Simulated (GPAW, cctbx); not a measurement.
## SbPd: deformation density and structure factors from DFT

Question: by how much does bonding change the X-ray structure factors of SbPd, how firmly does DFT give the change, and what does a routine refinement make of it?

The structure was built from the NiAs structure type, with a starting volume within about 10 % of a database entry's, and then relaxed; it need not be the stable form. All numbers below are calculated.

## Step 1: Find the equilibrium geometry

The density hangs on the geometry, so cell and atoms are relaxed first, with the symmetry held. The cutoff is set higher than for the density because stress converges slowly with plane waves.

Settings: GPAW 26.7.0, PBE, 570 eV, 6×6×3 k-points (along the axes of the calculation cell), Fermi–Dirac width 0.1 eV, BFGS to 0.03 eV/Å.

```text
cell
1.0
     3.916802330    0.000000000    0.000000000
    -1.958401165    3.392050320    0.000000000
     0.000000000    0.000000000    5.929657457
Sb Pd
2 2
Direct
0.000000000 0.000000000 0.000000000
0.000000000 0.000000000 0.500000000
0.333333333 0.666666667 0.250000000
0.666666667 0.333333333 0.750000000
```

```console
$ OMP_NUM_THREADS=1 mpirun -n 4 gpaw python run.py > gpaw.log
```

```text
BFGS:    0      -16.764710        2.439760
BFGS:    1      -16.899896        2.053236
BFGS:    2      -17.202015        0.619326
BFGS:    3      -17.219947        0.290728
...
BFGS:   14      -17.521972        0.099217
BFGS:   15      -17.522555        0.044195
BFGS:   16      -17.522633        0.000475
cell  3.4399 3.4399 8.0091  90.00 90.00 120.00
volume 82.072 A^3, largest force 0.000 eV/A, largest stress 0.00 GPa
```

The cell moved far, while the k-mesh and basis were chosen for the start, so the final shape may be somewhat biased.

After 16 steps the volume has changed by +4.2 % and the energy by -0.758 eV; the largest stress left is 0.00 GPa. It took 5.4 min on 4 cores of Arm Neoverse N1 (shared host), peak memory 1.1 GiB.

Relaxed structure: P6_3/mmc (no. 194), a = 3.4399 Å, b = 3.4399 Å, c = 8.0091 Å, α = 90.00°, β = 90.00°, γ = 120.00°.

```csv
atom,mult.,x,y,z
Sb1,2,0,0,0
Pd1,2,1/3,2/3,1/4
```

## Step 2: Density and charge transfer

X-rays see the whole electron density, so the PAW density is rebuilt with its core regions. Subtracting spherical free atoms from the same code cancels the cores and leaves the deformation density Δρ, the part due to bonding.

Settings: PBE, 450 eV, 8×8×3 k-points (along the axes of the calculation cell), Fermi–Dirac width 0.1 eV; primitive cell of 4 atoms.

```console
$ OMP_NUM_THREADS=1 mpirun -n 4 gpaw python run.py > gpaw.log
```

```text
|iter:   1|       0s |  -20.802330 | +0.63 |       |
|iter:   2|       2s |  -19.476085 | -1.16 | -1.08 |
|iter:   3|       4s |  -17.560403 | -0.59 | -1.16 |
...
|iter:   8|      14s |  -17.402127c| -5.98 | -4.04c|
|iter:   9|      15s |  -17.402123c| -6.96 | -4.55c|
|iter:  10|      17s |  -17.402123c| -7.42c| -5.22c|
```

```text
grid (36, 36, 80)  electrons 194.000  moved by bonding 0.996 e
deformation density beyond 0.5 A of the nuclei: max 0.051, min -0.244 e/A^3
atom        x       y       z   Voronoi charge  moment
Sb1    0.0000  0.0000  0.0000     -0.061       0.00
Sb2    0.0000  0.0000  0.5000     -0.061       0.00
Pd3    0.3333  0.6667  0.2500      0.061       0.00
Pd4    0.6667  0.3333  0.7500      0.061       0.00
mean inner potential of superposed free atoms 22.105 V
total magnetic moment 0.000 muB
```

Deformation density in a plane through the shortest contact of the Sb atom at the origin, in 0.01 e/Å³ (clipped at ±99); x from -1.6 to 4.4 Å, y from 2.4 down to -2.4 Å:

```text
 -1  -1   4   3 -11 -11   . -11  -6   2   1   0   0   0   1   2
 -3  -1   3   3  -2 -12 -12  -5   0   2   1   0   0   0  -1  -2
  0   0   2   3   4   3   1   1   2   2   2   2   2   2   0  -3
  2   1   0   1   3   4   3   2   2   2   1   1   2   4   2  -1
  3   2  -2  -3  -1   0   1   2   2   0  -5 -11  -8   2   4   2
  4   3  -2  -1   .  -1  -1   3   3  -6  -6   . -18  -7   3   2
  4   4   0   .   .   .   0   4   4 -11   .   .   . -13   1   2
  3   3  -1  -1   .  -1  -2   3   4  -7 -18   .  -5  -7   1   1
  2   2   1   0  -1  -3  -2   2   3   1  -7 -10  -5   0   2   2
  2   2   3   4   3   1   0   1   2   4   5   3   2   2   2   2
  2   1   1   3   4   3   1   0   0   1   3   3   2   2   2   1
  0  -5 -12 -11  -2   3   2  -1  -3  -1   0  -1   2   3   1  -5
 -6 -10   . -12 -11   3   4  -1  -1   .   0  -1   2   4  -4 -11
```

Atoms in or within 0.15 Å of the plane: Sb (0.0, 0.0), Pd (2.8, 0.0) Å. Dots mark points within about 0.45 Å of a nucleus; large values next to them are atomic features.

Sb gains most (-0.06 e) and Pd loses most (+0.06 e), which isn't the order of electronegativity: valence and coordination count too, and Voronoi cells cut space at the midplane whatever the atoms' sizes. Such charges fall far short of formal ones, since overlapping free atoms already put density on their neighbours. Along the shortest contact from the Sb atom at the map's origin, Sb–Pd at 2.82 Å, Δρ is +0.05 e/Å³ at the midpoint: a modest build-up. Point values carry grid noise of about 0.01 e/Å³. The run needed 10 iterations, 27 s.

## Step 3: From the density to structure factors

The Fourier components of Δρ, added to those of the free atoms, give the static X-ray structure factors; the Mott–Bethe relation turns them into the Fourier components V of the potential that fast electrons feel.

```text
static structure factors of the conventional cell: F in electrons, V (Mott-Bethe) in volts
   h  k  l      d  |F| table  |F| free   |F| DFT   change   |V| free  |V| DFT  change %
   0  0  2  4.0046     7.663     7.917     8.161    0.244     1.865    1.647    -11.7
   1  0  0  2.9790    46.589    46.709    46.897    0.187     4.605    4.512     -2.0
   1  0  1  2.7921    66.799    66.667    66.279   -0.388     5.663    5.832      3.0
   1  0  2  2.3902   117.529   117.499   117.170   -0.329     9.731    9.836      1.1
   0  0  4  2.0023   144.805   144.764   144.212   -0.552    11.024   11.147      1.1
   1  0  3  1.9882    59.216    59.182    58.823   -0.359     4.524    4.603      1.8
   1  1  0  1.7200   135.915   135.888   135.698   -0.189     9.601    9.632      0.3
   1  0  4  1.6618    39.352    39.324    39.364    0.040     2.572    2.566     -0.2
   1  1  2  1.5804     7.889     7.843     7.979    0.137     0.301    0.282     -6.3
   2  0  0  1.4895    37.645    37.591    37.613    0.022     2.281    2.278     -0.1
   2  0  1  1.4644    51.077    51.107    51.022   -0.085     3.421    3.431      0.3
   1  0  5  1.4108    50.046    50.085    50.187    0.102     3.289    3.278     -0.3
   2  0  2  1.3961    94.004    93.987    94.067    0.080     5.879    5.870     -0.1
   0  0  6  1.3349     7.747     7.642     7.432   -0.210     0.235    0.256      8.9
```

The largest X-ray change is -0.55 e on 004, 0.4 % of |F|. For electrons V goes as (Z − F)/g², so a change of F counts against Z − F, which is small at low angle and wherever the atoms' terms cancel: |V| of 002 moves by -11.7 % (1.86 to 1.65 V) against +3.1 % in |F|. The last three rows still change by up to 0.21 e; the table stops while the angles are still low. The tabulated Hartree–Fock atoms differ from the free DFT atoms by up to 0.25 e, so the choice of reference atom matters too.

## Step 4: The functional ladder

The same geometry is run with other functionals, to see whether the bonding signal is larger than the spread between approximations. Free atoms are LDA for LDA and PBE otherwise; meta-GGAs and hybrids keep PBE cores. Any other changed setting is in the row's label.

| run | ΔF 004 (e) | ΔF 101 (e) | ΔF 103 (e) | q(Sb) (e) | moved (e) | time |
| --- | --- | --- | --- | --- | --- | --- |
| PBE | -0.552 | -0.388 | -0.359 | -0.061 | 0.996 | 27 s |
| LDA | -0.564 | -0.387 | -0.368 | -0.053 | 0.982 | 26 s |
| SCAN | -0.585 | -0.347 | -0.350 | -0.082 | 0.946 | 99 s |

At the base's settings ΔF(004) spans -0.585 to -0.552 e, a spread of 6 % of the PBE value; over the three listed reflections the spread is at most 11 %, so sign and size hold across the functionals. Times are from shared hosts.

## Step 5: What a spherical-atom refinement makes of it

Routine crystallography fits spherical atoms. To see the bias, intensities are simulated from tabulated atoms plus the DFT change ΔF, so that bonding alone can misfit (2464 reflections of the full sphere, merged to the counts below, to 0.5 Å, 1.5 % proportional noise plus counting noise, assumed isotropic U as listed, Δρ smeared by the mean U) and refined with cctbx over different ranges.

| range | data | R1 | GooF | U Sb1 (true 0.0032) | U Pd1 (true 0.0033) | largest shift (Å) | Δρ max, min (e/Å³) |
| --- | --- | --- | --- | --- | --- | --- | --- |
| all data | 158 | 0.0034 | 0.99 | 0.0032 | 0.0033 | 0.0000 | 0.23, -0.28 |
| low resolution, d > 0.84 | 42 | 0.0039 | 1.17 | 0.0031 | 0.0032 | 0.0000 | 0.13, -0.21 |
| high order, d < 0.75 | 104 | 0.0028 | 0.90 | 0.0032 | 0.0033 | 0.0000 | 0.22, -0.17 |
| occupancies free, d > 0.7 | 67 | 0.0035 | 1.03 | 0.0032 | 0.0032 | 0.0000 | 0.15, -0.19 |

With all data GooF is 0.99, so at this noise the bonding hardly shows; the top residual peak, near noise level, lies 1.43 Å from Sb and 1.50 Å from Pd, between them. No U is off by more than 3 s.u. at low resolution. Symmetry fixes every coordinate, so the shifts are zero by construction. With Sb1 held at 1 and the scale free, the other occupancies refine to Pd1 0.998(0.001), within three s.u. of full.

## Step 6: Answer

Bonding moves 1.00 e in the primitive cell of SbPd and changes the structure factors of the conventional cell in the table above by at most 0.55 e (004, 0.4 %), and among reflections above 2 % of the strongest by up to 3.1 % (002). The shortest bond, Sb–Pd, has Δρ = +0.05 e/Å³ at its midpoint. At the base's settings ΔF(004) spans -0.585 to -0.552 e, a spread of 6 % of the PBE value; over the three listed reflections the spread is at most 11 %, so sign and size hold across the functionals. With all data GooF is 0.99, so at this noise the bonding hardly shows. Limits: static density, frozen cores, no spin–orbit coupling.

[Outputs are excerpts: Python notices, other lines and further rows are left out; steps that failed or that the build refused (PBEsol, TPSS) are not shown.]

[Logs are printed without paths, hosts, clocks, repeated set-up lines and the standing remarks that a program may print on its own settings, such as how far it seeks lower states.]
